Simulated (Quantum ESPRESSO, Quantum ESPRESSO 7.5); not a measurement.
## 1T-GeI2, 1 layer: k-mesh convergence

Aim: how far one choice must go before the vacuum level and the energy of 1T-GeI2, 1 layer stand still, and what it costs.

Main program and level: Quantum ESPRESSO 7.5; plane-wave DFT, PBE, GBRV ultrasoft pseudopotentials.

### 1. Starting point

The cell holds 3 atoms: 2 I and 1 Ge. Its edges and angles: a = 4.330 Å, b = 4.330 Å, c = 18.789 Å, α = 90.0°, β = 90.0°, γ = 120.0°. It derives from GeI2. Vacuum lies along c.

This sheet is a model structure: its symmetry is held, and its stability is not tested here.

### 2. Self-consistent run: 17×17×1 points

The first run is the reference of the series.

c0.in

```
&control
  prefix = 'c0'
  outdir = './out'
  pseudo_dir = './pseudo'
  calculation = 'scf'
  tprnfor = .true.
/
&system
  ibrav = 0
  nat = 3
  ntyp = 2
  ecutwfc = 40
  ecutrho = 200
  occupations = 'smearing'
  smearing = 'fd'
  degauss = 0.004
  assume_isolated = 'esm'
  esm_bc = 'bc1'
/
&electrons
  conv_thr = 1e-07
  mixing_beta = 0.4
  electron_maxstep = 120
  mixing_mode = 'local-TF'
/
ATOMIC_SPECIES
  I   126.9045  i_pbe_v1.uspp.F.UPF
  Ge  72.6300  ge_pbe_v1.4.uspp.F.UPF
CELL_PARAMETERS angstrom
  4.33000000000000 0.00000000000000 0.00000000000000
  -2.16500000000000 3.74988999838662 0.00000000000000
  0.00000000000000 0.00000000000000 18.78885438199983
ATOMIC_POSITIONS crystal
  I   0.666666666667 0.333333333333 -0.047604136624
  Ge  0.000000000000 0.000000000000 0.000000000000
  I   0.333333333333 0.666666666667 0.047604136624
K_POINTS automatic
  17 17 1 0 0 0
```

Launch:

```bash
OMP_NUM_THREADS=1 mpirun -n 4 pw.x -nk 4 -in c0.in > c0.out
```

The log of the run:

```text
Program PWSCF v.7.5 starts
[citation notice left out]

     Parallel version (MPI & OpenMP), running on       4 processor cores
     Number of MPI processes:                 4
     Threads/MPI process:                     1

     MPI processes distributed on     1 nodes
[...]
Current dimensions of program PWSCF are:
     Max number of different atomic species (ntypx) = 10
     Max number of k-points (npk) =  40000
     Max angular momentum in pseudopotentials (lmaxx) =  4
     Message from routine setup:
     using ibrav=0 with symmetry is DISCOURAGED, use correct ibrav instead

     K-points division:     npool     =       4
     Subspace diagonalization in iterative solution of the eigenvalue problem:
     a serial algorithm will be used

     G-vector sticks info
     --------------------
     sticks:   dense  smooth     PW     G-vecs:    dense   smooth      PW
     Sum         925     745    211                98343    70511   11039

     Using Slab Decomposition

     bravais-lattice index     =            0
     lattice parameter (alat)  =       8.1825  a.u.
     unit-cell volume          =    2058.7486 (a.u.)^3
     number of atoms/cell      =            3
     number of atomic types    =            2
     number of electrons       =        28.00
     number of Kohn-Sham states=           18
     kinetic-energy cutoff     =      40.0000  Ry
     charge density cutoff     =     200.0000  Ry
     scf convergence threshold =      1.0E-07
     mixing beta               =       0.4000
     number of iterations used =            8  local-TF  mixing
     Exchange-correlation=  SLA  PW   PBX  PBC
                           (   1   4   3   4   0   0   0)

     Effective Screening Medium Method
     =================================
     Boundary Conditions: Vacuum-Slab-Vacuum
     total charge in unit cell        =   0.0000
     grid points for fit at edges     =        4

     celldm(1)=   8.182514  celldm(2)=   0.000000  celldm(3)=   0.000000
     celldm(4)=   0.000000  celldm(5)=   0.000000  celldm(6)=   0.000000

     crystal axes: (cart. coord. in units of alat)
               a(1) = (   1.000000   0.000000   0.000000 )
               a(2) = (  -0.500000   0.866025   0.000000 )
               a(3) = (   0.000000   0.000000   4.339227 )

     reciprocal axes: (cart. coord. in units 2 pi/alat)
               b(1) = (  1.000000  0.577350 -0.000000 )
               b(2) = (  0.000000  1.154701  0.000000 )
               b(3) = (  0.000000 -0.000000  0.230456 )

     PseudoPot. # 1 for I  read from file:
     ./pseudo/i_pbe_v1.uspp.F.UPF
     Pseudo is Ultrasoft + core correction, Zval =  7.0
     Generated by new atomic code, or converted to UPF format
     Using radial grid of  893 points,  6 beta functions with:
                l(1) =   0
                l(2) =   0
                l(3) =   1
                l(4) =   1
                l(5) =   2
                l(6) =   2
     Q(r) pseudized with  8 coefficients,  rinner =    1.500   1.500   1.500
                                                       1.500   1.500

     PseudoPot. # 2 for Ge read from file:
     ./pseudo/ge_pbe_v1.4.uspp.F.UPF
     Pseudo is Ultrasoft + core correction, Zval = 14.0
     Generated by new atomic code, or converted to UPF format
     Using radial grid of  873 points,  6 beta functions with:
                l(1) =   0
                l(2) =   0
                l(3) =   1
                l(4) =   1
                l(5) =   2
                l(6) =   2
     Q(r) pseudized with  8 coefficients,  rinner =    1.400   1.400   1.400
                                                       1.400   1.400

     atomic species   valence    mass     pseudopotential
     I                 7.00   126.90450     I ( 1.00)
     Ge               14.00    72.63000     Ge( 1.00)

     12 Sym. Ops., with inversion, found

   Cartesian axes

     site n.     atom                  positions (alat units)
         1        I      tau(   1) = (   0.5000000   0.2886751  -0.2065652  )
         2        Ge     tau(   2) = (   0.0000000   0.0000000   0.0000000  )
         3        I      tau(   3) = (  -0.0000000   0.5773503   0.2065652  )

     number of k points=    33  Fermi-Dirac smearing, width (Ry)=  0.0040
                       cart. coord. in units 2pi/alat
        k(    1) = (   0.0000000   0.0000000   0.0000000), wk =   0.0069204
        k(    2) = (   0.0000000   0.0679236   0.0000000), wk =   0.0415225
        k(    3) = (   0.0000000   0.1358471   0.0000000), wk =   0.0415225
        k(    4) = (   0.0000000   0.2037707   0.0000000), wk =   0.0415225
        k(    5) = (   0.0000000   0.2716942   0.0000000), wk =   0.0415225
        k(    6) = (   0.0000000   0.3396178   0.0000000), wk =   0.0415225
        k(    7) = (   0.0000000   0.4075414   0.0000000), wk =   0.0415225
        k(    8) = (   0.0000000   0.4754649   0.0000000), wk =   0.0415225
        k(    9) = (   0.0000000   0.5433885   0.0000000), wk =   0.0415225
        k(   10) = (   0.0588235   0.1018853   0.0000000), wk =   0.0415225
[...]
k(   33) = (   0.2941176   0.5773503   0.0000000), wk =   0.0415225

     Dense  grid:    98343 G-vectors     FFT dimensions: (  40,  40, 160)

     Smooth grid:    70511 G-vectors     FFT dimensions: (  36,  36, 144)

     Estimated max dynamical RAM per process >     166.97 MB

     Estimated total dynamical RAM >     595.84 MB

     Check: negative core charge=   -0.000002

     Initial potential from superposition of free atoms

     starting charge      27.9989, renormalised to      28.0000

     negative rho (up, down):  2.860E-04 0.000E+00
     Starting wfcs are   17 randomized atomic wfcs +    1 random wfcs

     total cpu time spent up to now is        1.3 secs

     per-process dynamical memory:    85.6 Mb

     Self-consistent Calculation

     iteration #  1     ecut=    40.00 Ry     beta= 0.40
     Davidson diagonalization with overlap
     ethr =  1.00E-02,  avg # of iterations = 11.5

     Threshold (ethr) on eigenvalues was too large:
     Diagonalizing with lowered threshold

     Davidson diagonalization with overlap
     c_bands:  1 eigenvalues not converged
     c_bands:  1 eigenvalues not converged
     c_bands:  1 eigenvalues not converged
     c_bands:  1 eigenvalues not converged
     c_bands:  1 eigenvalues not converged
     c_bands:  2 eigenvalues not converged
     ethr =  8.21E-05,  avg # of iterations = 18.7

     negative rho (up, down):  1.519E-05 0.000E+00

     total cpu time spent up to now is       12.1 secs

     total energy              =    -344.74730259 Ry
     estimated scf accuracy    <       0.01362947 Ry

     iteration #  2     ecut=    40.00 Ry     beta= 0.40
[...]
c_bands:  1 eigenvalues not converged
[...]
negative rho (up, down):  3.437E-06 0.000E+00

[...]
total energy              =    -344.74548345 Ry
     estimated scf accuracy    <       0.00790122 Ry

     iteration #  3     ecut=    40.00 Ry     beta= 0.40
[...]
negative rho (up, down):  3.901E-08 0.000E+00

[...]
total energy              =    -344.74627777 Ry
     estimated scf accuracy    <       0.00062862 Ry

     iteration #  4     ecut=    40.00 Ry     beta= 0.40
[...]
c_bands:  1 eigenvalues not converged
     c_bands:  1 eigenvalues not converged
     c_bands:  1 eigenvalues not converged
     c_bands:  1 eigenvalues not converged
     c_bands:  1 eigenvalues not converged
     c_bands:  2 eigenvalues not converged
     c_bands:  2 eigenvalues not converged
     c_bands:  2 eigenvalues not converged
[...]
total energy              =    -344.74723301 Ry
     estimated scf accuracy    <       0.00028285 Ry

     iteration #  5     ecut=    40.00 Ry     beta= 0.40
[...]
c_bands:  1 eigenvalues not converged
     c_bands:  1 eigenvalues not converged
     c_bands:  1 eigenvalues not converged
     c_bands:  1 eigenvalues not converged
[...]
total energy              =    -344.74725708 Ry
     estimated scf accuracy    <       0.00013457 Ry

     iteration #  6     ecut=    40.00 Ry     beta= 0.40
[...]
c_bands:  1 eigenvalues not converged
     c_bands:  1 eigenvalues not converged
[...]
total energy              =    -344.74729701 Ry
     estimated scf accuracy    <       0.00005679 Ry

     iteration #  7     ecut=    40.00 Ry     beta= 0.40
[...]
c_bands:  1 eigenvalues not converged
[...]
negative rho (up, down):  1.277E-07 0.000E+00

[...]
total energy              =    -344.74725752 Ry
     estimated scf accuracy    <       0.00002973 Ry

     iteration #  8     ecut=    40.00 Ry     beta= 0.40
[...]
negative rho (up, down):  2.671E-06 0.000E+00

[...]
total energy              =    -344.74723846 Ry
     estimated scf accuracy    <       0.00003711 Ry

     iteration #  9     ecut=    40.00 Ry     beta= 0.40
[...]
negative rho (up, down):  1.729E-05 0.000E+00

[...]
total energy              =    -344.74716065 Ry
     estimated scf accuracy    <       0.00001407 Ry

     iteration # 10     ecut=    40.00 Ry     beta= 0.40
[...]
negative rho (up, down):  3.425E-05 0.000E+00

[...]
total energy              =    -344.74713495 Ry
     estimated scf accuracy    <       0.00001044 Ry

     iteration # 11     ecut=    40.00 Ry     beta= 0.40
[...]
negative rho (up, down):  8.220E-05 0.000E+00

[...]
total energy              =    -344.74712007 Ry
     estimated scf accuracy    <       0.00000107 Ry

     iteration # 12     ecut=    40.00 Ry     beta= 0.40
[...]
negative rho (up, down):  1.033E-04 0.000E+00

[...]
End of self-consistent calculation

          k = 0.0000 0.0000 0.0000 (  8813 PWs)   bands (ev):

   -29.4670 -29.4670 -29.4161 -29.4131 -29.4131 -20.9207 -17.1546 -10.5140
    -9.0402  -9.0402  -8.7974  -8.7974  -7.6213  -7.3683  -3.4254  -2.1906
    -2.1906  -0.7053

          k = 0.0000 0.0679 0.0000 (  8825 PWs)   bands (ev):

   -29.4672 -29.4668 -29.4159 -29.4132 -29.4131 -20.8897 -17.1641 -10.7791
    -9.4228  -9.4115  -8.4768  -8.4049  -7.4289  -7.1448  -3.4687  -2.3071
    -2.1968  -0.6999

          k = 0.0000 0.1358 0.0000 (  8811 PWs)   bands (ev):

   -29.4679 -29.4662 -29.4152 -29.4134 -29.4132 -20.7971 -17.1959 -11.4127
    -9.8450  -9.7498  -8.3237  -7.9143  -6.9698  -6.5931  -3.5476  -2.5123
    -2.1946  -0.6613

          k = 0.0000 0.2038 0.0000 (  8778 PWs)   bands (ev):

   -29.4690 -29.4653 -29.4141 -29.4138 -29.4133 -20.6445 -17.2596 -12.1404
   -10.2351  -9.9832  -8.2584  -7.4495  -6.4214  -6.1405  -3.4865  -2.5788
    -2.1360  -0.5522

          k = 0.0000 0.2717 0.0000 (  8788 PWs)   bands (ev):

   -29.4703 -29.4642 -29.4143 -29.4135 -29.4127 -20.4350 -17.3700 -12.8196
   -10.5704 -10.1534  -8.2094  -7.0471  -6.1259  -5.8120  -3.2801  -2.2345
    -1.9698  -0.3529

          k = 0.0000 0.3396 0.0000 (  8798 PWs)   bands (ev):

   -29.4716 -29.4631 -29.4147 -29.4137 -29.4112 -20.1745 -17.5420 -13.3874
   -10.8445 -10.2646  -8.1749  -6.7347  -6.3608  -5.2435  -3.1302  -1.6653
    -1.4221  -0.0700

[...]
the Fermi energy is    -3.9848 ev

!    total energy              =    -344.74711326 Ry
     estimated scf accuracy    <       0.00000002 Ry
     smearing contrib. (-TS)   =      -0.00000452 Ry
     internal energy E=F+TS    =    -344.74710875 Ry

     The total energy is F=E-TS. E is the sum of the following terms:
     one-electron contribution =     175.93616139 Ry
     hartree contribution      =     -80.09658768 Ry
     xc contribution           =    -155.60462859 Ry
     ewald contribution        =    -284.98205387 Ry

     convergence has been achieved in  12 iterations

     negative rho (up, down):  1.033E-04 0.000E+00

     Forces acting on atoms (cartesian axes, Ry/au):

     atom    1 type  1   force =     0.00000000    0.00000000   -0.19635181
     atom    2 type  2   force =     0.00000000   -0.00000000    0.00000000
     atom    3 type  1   force =    -0.00000000   -0.00000000    0.19635181

     Total force =     0.277683     Total SCF correction =     0.000003

[...]
=------------------------------------------------------------------------------=
   JOB DONE.
=------------------------------------------------------------------------------=
```

The job ended after 54 s (4 MPI ranks of Arm Neoverse V2, shared host; peak memory 0.59 GiB).

Numbers from this step:

* free energy: -4690.5234 eV
* Fermi energy: -3.985 eV
* valence top, on the run's zero: -4.386 eV
* conduction bottom, on the run's zero: -3.550 eV
* gap by band count: 0.8358 eV
* vacuum line at the lower end of the cell, over the valence top: 4.386 eV
* vacuum line at the upper end of the cell, over the valence top: 4.386 eV

Electrostatic potential energy of an electron; zero at the highest filled level of the SCF mesh. The potential energy, planar mean by z:

```
z (Å)  potential energy, planar mean (eV)
 -9.0                                4.39
 -8.5                                4.39
 -8.0                                4.39
 -7.5                                4.39
 -7.0                                4.39
 -6.5                                4.39
 -6.0                                4.39
 -5.5                                4.39
 -5.0                                4.39
 -4.5                                4.38
 -4.0                                4.38
 -3.5                                4.36
 -3.0                                4.26
 -2.5                                3.87
 -2.0                                2.25
 -1.5                               -4.61
 -1.0                               -12.9
 -0.5                               -14.2
  0.0                               -10.8
  0.5                               -14.2
  1.0                               -12.9
  1.5                               -4.61
  2.0                                2.25
  2.5                                3.87
  3.0                                4.26
  3.5                                4.36
  4.0                                4.38
  4.5                                4.38
  5.0                                4.39
  5.5                                4.39
  6.0                                4.39
  6.5                                4.39
  7.0                                4.39
  7.5                                4.39
  8.0                                4.39
  8.5                                4.39
  9.0                                4.39
```

The program's own clock; routines nest. Time by routine:

```
   routine  wall time (s)  calls
     PWSCF           53.5      1
 electrons          51.64      1
   c_bands          37.96     13
   cegterg          32.44    117
     h_psi          24.75   1091
      fftw          21.09  17584
  vloc_psi          20.87   1091
  sum_band           5.62     13
   mix_rho           5.17     13
      ffts           2.92   1379
    calbec           2.39   1244
add_vuspsi           1.95   1091
     s_psi           1.89   1091
      newd           1.87     13
```

The vacuum levels are read from the outermost 0.7 Å of the cell on either side.

The run needed 12 iterations to bring the estimated error under 1e-07 Ry; the largest force on any atom, held or free, is 5.05 eV/Å, so this geometry is far from relaxed and its levels are not those of the real material.

Inside the slab this potential holds the local part of the pseudopotentials, which can be repulsive at the nuclei; only its value in the vacuum has a meaning of its own.

### 3. SCF with pw.x: 12×12×1 points

c1.in is the input of step 2 with these lines changed:

```diff
@@ -1,3 +1,3 @@
 &control
-  prefix = 'c0'
+  prefix = 'c1'
   outdir = './out'
@@ -37,2 +37,2 @@
 K_POINTS automatic
-  17 17 1 0 0 0
+  12 12 1 0 0 0
```

Launch:

```bash
OMP_NUM_THREADS=1 mpirun -n 4 pw.x -nk 4 -in c1.in > c1.out
```

The log of the run:

```text
[banner, memory and clock lines left out]
Program PWSCF v.7.5 starts
[...]
Message from routine setup:
[...]
number of electrons       =        28.00
     number of Kohn-Sham states=           18
     kinetic-energy cutoff     =      40.0000  Ry
     charge density cutoff     =     200.0000  Ry
[...]
number of k points=    19  Fermi-Dirac smearing, width (Ry)=  0.0040
[...]
Dense  grid:    98343 G-vectors     FFT dimensions: (  40,  40, 160)
[...]
negative rho (up, down):  2.860E-04 0.000E+00
     Starting wfcs are   17 randomized atomic wfcs +    1 random wfcs
[...]
negative rho (up, down):  1.608E-05 0.000E+00
[...]
estimated scf accuracy    <       0.01345310 Ry
[...]
negative rho (up, down):  3.853E-06 0.000E+00
[...]
estimated scf accuracy    <       0.00777301 Ry
[...]
negative rho (up, down):  6.137E-08 0.000E+00
[...]
estimated scf accuracy    <       0.00060491 Ry
[...]
estimated scf accuracy    <       0.00028493 Ry
[...]
estimated scf accuracy    <       0.00014103 Ry
[...]
estimated scf accuracy    <       0.00003740 Ry
[...]
negative rho (up, down):  2.128E-08 0.000E+00
[...]
estimated scf accuracy    <       0.00002558 Ry
[...]
negative rho (up, down):  4.133E-06 0.000E+00
[...]
estimated scf accuracy    <       0.00000581 Ry
[...]
negative rho (up, down):  4.147E-06 0.000E+00
[...]
estimated scf accuracy    <       0.00000249 Ry
[...]
negative rho (up, down):  6.144E-05 0.000E+00
[...]
estimated scf accuracy    <       0.00000074 Ry
[...]
negative rho (up, down):  8.781E-05 0.000E+00
[...]
estimated scf accuracy    <       0.00000014 Ry
[...]
negative rho (up, down):  1.034E-04 0.000E+00
[...]
the Fermi energy is    -3.9878 ev
!    total energy              =    -344.74711353 Ry
     estimated scf accuracy    <       0.00000002 Ry
     smearing contrib. (-TS)   =      -0.00000457 Ry
     internal energy E=F+TS    =    -344.74710897 Ry
[...]
one-electron contribution =     175.93702996 Ry
     hartree contribution      =     -80.09752258 Ry
     xc contribution           =    -155.60456248 Ry
     ewald contribution        =    -284.98205387 Ry
     convergence has been achieved in  12 iterations
     negative rho (up, down):  1.034E-04 0.000E+00
[...]
Total force =     0.277820     Total SCF correction =     0.000040
[...]
```

Run time: 37 s. Hardware: 4 MPI ranks; peak memory 0.63 GiB; 2.4 min of CPU time.

Read from the output:

```
Fermi energy                                                   : -3.988 eV
valence top, on the run's zero                                 : -4.374 eV
conduction bottom, on the run's zero                           : -3.565 eV
gap by band count                                              : 0.8089 eV
vacuum line at the lower end of the cell, over the valence top : 4.374 eV
vacuum line at the upper end of the cell, over the valence top : 4.374 eV
```

The program's own clock; routines nest. Time by routine:

```
   routine  wall time (s)  calls
     PWSCF          36.19      1
 electrons          34.67      1
   c_bands          22.48     13
   cegterg          18.23     65
     h_psi          13.91    588
      fftw          11.85   9856
  vloc_psi          11.74    588
   mix_rho            5.2     13
  sum_band           4.05     13
      ffts           2.93   1379
      newd           1.92     13
    calbec           1.33    673
  v_of_rho           1.15     13
add_vuspsi           1.08    588
```

Counted from each run's own zero (the valence top), the vacuum level differs from the first run's by -12 meV.

(Part 1 of 2 ends here.)

[Logs are printed without paths, hosts, clocks, repeated set-up lines and the standing remarks that a program may print on its own settings, such as how far it seeks lower states.]

[Hosts, paths, dates, database ids (printed as entryN), source tags and the programs' standing remarks are cut or masked in the printed files.]

[Maps of the electrostatic potential energy from the unnamed code leave out the sawtooth potential of an applied field or a dipole correction, so their vacuum need not be flat; planar profiles and work functions include it.]
